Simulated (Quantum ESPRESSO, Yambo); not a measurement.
# BiSCl (1T monolayer (Janus)): G0W0 with and without spin-orbit coupling, part 2 of 2

Wanted: the effect of spin-orbit coupling on the quasiparticle gap of BiSCl (1T monolayer (Janus)).

Quantum ESPRESSO 7.5 and Yambo 5.3.0; PBE and many-body steps on it, plane waves. Known limits of the many-body steps: not at the basis limit; no spin-orbit coupling in some runs.

So far. Step 4 (Scalar-relativistic): The gap on the mesh goes from 1.83 eV to 3.22 eV, a correction of +1.39 eV. Step 5 (Empty states on the mesh, 6×6×1 mesh, 268 bands): On this mesh the gap is 1.299 eV.

### Step 6. Conversion and set-up

This step: Yambo 5.3.0; conversion and set-up on PBE with spin-orbit coupling, plane waves, norm-conserving pseudopotentials.

Started as:

```bash
> (cd o/x.save; p2y > p2y.log; mv SAVE ../..); yambo > setup.log
```

What it wrote:

```text
 Yambo, version 5.3.0

 [02] CORE Variables Setup
 =========================

  [02.01] Unit cells
  ==================

  Cell kind             :  HCP
  Atoms in the cell     :  Bi  S  Cl
  number of Bi atoms    :  1
  number of S  atoms    :  1
  number of Cl atoms    :  1

  List of atomic masses
  Mass of Bi    :  208.9800
  Mass of S     :  32.06000
  Mass of Cl    :  35.45000

  List of atomic coordinates    : [cc]
  Bi1       :   0.00000   0.00000  14.38567  order 1
  S1       : -0.32125E-09   4.4369       17.081      order 2
[...]
BZ  Q-points                                      :   36

 K/Q-points units:
 rlu = crystal or reduced units; cc = cartesian coordinates; iku = interal k-units

 Q [1]          [rlu]:  0.000000  0.000000  0.000000
 Q [2]          [rlu]:  0.93832E-17  0.16667       0.0000
 Q [3]          [rlu]:  0.18766E-16  0.33333       0.0000
 Q [4]          [rlu]: -0.28150E-16 -0.50000       0.0000
 Q [5]          [rlu]:  0.166667  0.166667  0.000000
 Q [6]          [rlu]:  0.166667  0.333333  0.000000
 Q [7]          [rlu]:  0.333333  0.333333  0.000000

  [03.01] X indexes
  =================

   [03.01.01] Sigma indexes
   ========================

 [06] Game Over & Game summary
```

### Step 7. With spin-orbit coupling

This step: G0W0 on PBE with spin-orbit coupling, plane waves, norm-conserving pseudopotentials.

File gw3.in:

```
HF_and_locXC
gw0
dyson
ppa
em1d
rim_cut
rim_w
RandQpts= 3000000
RandGvec= 100 RL
CUTGeo= "slab z"
RandGvecW= 9 RL
EXXRLvcs= 76 Ry
VXCRLvcs= 304 Ry
Chimod= "HARTREE"
% BndsRnXp
 1 | 268 |
%
NGsBlkXp= 8 Ry
% LongDrXp
 1 | 1 | 0 |
%
% GbndRnge
 1 | 268 |
%
DysSolver= "n"
ExtendOut
PPAPntXp= 27.21138 eV
% QPkrange
 2 | 2 | 33 | 40 |
 1 | 1 | 33 | 40 |
%
```

Started as:

```bash
> OMP_NUM_THREADS=1 mpirun -n 4 yambo -F gw3.in -J gw3 -C gw3 > gw3.log
```

What it wrote:

```text
 Yambo, version 5.3.0

 [02] CORE Variables Setup
 =========================

  [... cell, symmetries and grids as in the set-up ...]

  [02.05] Energies & Occupations
  ==============================

  [X] === General ===
  [X] Electronic Temperature                        :  0.000000  0.000000 [eV K]
  [X] Bosonic    Temperature                        :  0.000000  0.000000 [eV K]
  [X] Finite Temperature mode                       : no
  [X] El. density                                   :  0.16757E+24 [cm-3]
  [X] Fermi Level                                   : -1.968300 [eV]

  [X] === Gaps and Widths ===
  [X] Conduction Band Min                           :  1.299145 [eV]
  [X] Valence Band Max                              :  0.000000 [eV]
  [X] Filled Bands                                  :   36
  [X] Empty Bands                                   :   37  268
  [X] Direct Gap                                    :  1.574943 [eV]
  [X] Direct Gap localized at k                     :  1
  [X] Indirect Gap                                  :  1.299145 [eV]
  [X] Indirect Gap between kpts                     :  2  1
  [X] Last valence band width                       :  0.637515 [eV]
  [X] 1st conduction band width                     :  1.784656 [eV]

 [03] Transferred momenta grid and indexing
 ==========================================

 IBZ Q-points                                      :   7
 BZ  Q-points                                      :   36

 K/Q-points units:
 rlu = crystal or reduced units; cc = cartesian coordinates; iku = interal k-units

 Q [1]          [rlu]:  0.000000  0.000000  0.000000
 Q [2]          [rlu]:  0.93832E-17  0.16667       0.0000
 Q [3]          [rlu]:  0.18766E-16  0.33333       0.0000
[...]
[09.02] RIM-W integrals
  =======================

  8 x (sBL volume)        :  0.038021 [a.u.]
  sBZ random points       :  3000000
  Points outside the sBZ  :  24001124
  RL volume               :  0.171097 [a.u.]
  Integrated volume       :  0.171089 [a.u.]

  [09.03] RIM integrals
  =====================

  Comparison between head Wc = W - v averages: < Wc > [au] RIM-W/RIM

   < -Wc [Q = 1] > 0.269441E-1 0.265876E-4 * < -Wc [Q = 2] > 0.005103 0.004946
   < -Wc [Q = 3] > 0.987776E-3 0.970693E-3 * < -Wc [Q = 4] > 0.340525E-3 0.337260E-3
   < -Wc [Q = 5] > 0.001425 0.001395 * < -Wc [Q = 6] > 0.475484E-3 0.470090E-3
   < -Wc [Q = 7] > 0.225143E-3 0.223217E-3

  Comparison between head Wc = W - v averages: < Wc > [au] RIM-W/RIM

   < -Wc [G = 1,G`=0] > 0.269441E-1 0.265876E-4 * < -Wc [G = 2,G`=0] >-0.001610 0.000000
   < -Wc [G = 3,G`=0] >-0.001610 0.000000 * < -Wc [G = 4,G`=0] > 0.222937E-5  0.00000
   < -Wc [G = 5,G`=0] > 0.219940E-5  0.00000 * < -Wc [G = 6,G`=0] > 0.112937E-3  0.00000
   < -Wc [G = 7,G`=0] > 0.112972E-3  0.00000 * < -Wc [G = 8,G`=0] >-0.189765E-4  0.00000
   < -Wc [G = 9,G`=0] >-0.189783E-4  0.00000

 [10] G0W0 (W PPA)
 =================

 [  GW  ] Bands range     :    1  268
 [GW/PPA] G damping       :  0.100000 [eV]

 QP @ state[ 1 ] K range:  1  2
 QP @ state[ 1 ] b range:   33   40

  Sc/G bands                                       :    1  268
  Sc/G damping                                     :  0.100000 ev
  Sc bands terminator                              : no
  Sx RL components                                 :  16279

  QP @ state[ 1 ] K range                          :  1  2
  QP @ state[ 1 ] b range                          :   33   40
  GF energies kind                                 : Perdew, Burke & Ernzerhof(X)+Perdew, Burke & Ernzerhof(C)
  GF WF`s kind                                     : Perdew, Burke & Ernzerhof(X)+Perdew, Burke & Ernzerhof(C)
  Xs energies kind                                 : Perdew, Burke & Ernzerhof(X)+Perdew, Burke & Ernzerhof(C)
  Xs WF`s kind                                     : Perdew, Burke & Ernzerhof(X)+Perdew, Burke & Ernzerhof(C)

 [14] Game Over & Game summary
```

Numbers from this step:

- G0W0 gap on the points computed: 2.601 eV
- starting gap on the mesh: 1.299 eV
- k of the valence top: 0, 0.1667, 0
- k of the conduction bottom: 0, 0, 0
- least direct G0W0 gap on the computed points: 2.924 eV
- Z at the valence top: 0.7537
- Z at the conduction bottom: 0.7814

Against G0W0 in Yambo (6×6×1 mesh, 134 bands, screening to 108.8 eV, Godby-Needs plasmon pole), the gap moves by −0.623 eV.

### Step 8. Side by side

| run | mesh | bands | screening cutoff (eV) | DFT gap (eV) | gap on the mesh (eV) | direct (eV) |
| --- | --- | --- | --- | --- | --- | --- |
| scalar-relativistic | 6×6×1 | 134 | 108.8 | 1.831 | 3.224 | 3.546 |
| with spin-orbit coupling | 6×6×1 | 268 | 108.8 | 1.299 | 2.601 | 2.924 |

### Step 9. What came out

```
scalar-relativistic      : 3.224 eV
with spin-orbit coupling : 2.601 eV
known limits             : not at the basis limit; no spin-orbit coupling in some runs
```

**Reading.** With spin-orbit coupling: −0.623 eV against scalar-relativistic, −0.532 eV of it in the start. Bands and cutoff are finite, so the gap is not at the basis limit. The miss can reach some tenths of an eV and take either sign; the mesh is an error of its own. In the G0W0 runs levels were corrected at 2 k points alone, so a gap called «on the mesh» is the least over those, and an edge elsewhere would be missed. Where an edge is built on 6p states of lead, bismuth or thallium, scalar-relativistic gaps usually stand too wide, by a few tenths to over one eV.

[Paths, hosts, dates, memory and timing lines, banners, echoed tables and standing remarks are left out of the program output.]

[Logs are printed without paths, hosts, clocks, repeated set-up lines and the standing remarks that a program may print on its own settings, such as how far it seeks lower states.]

[Runs of the session that timed out or met a known fault of the program may be left out.]

[Hosts, paths, dates, database ids (printed as entryN), source tags and the programs' standing remarks are cut or masked in the printed files.]
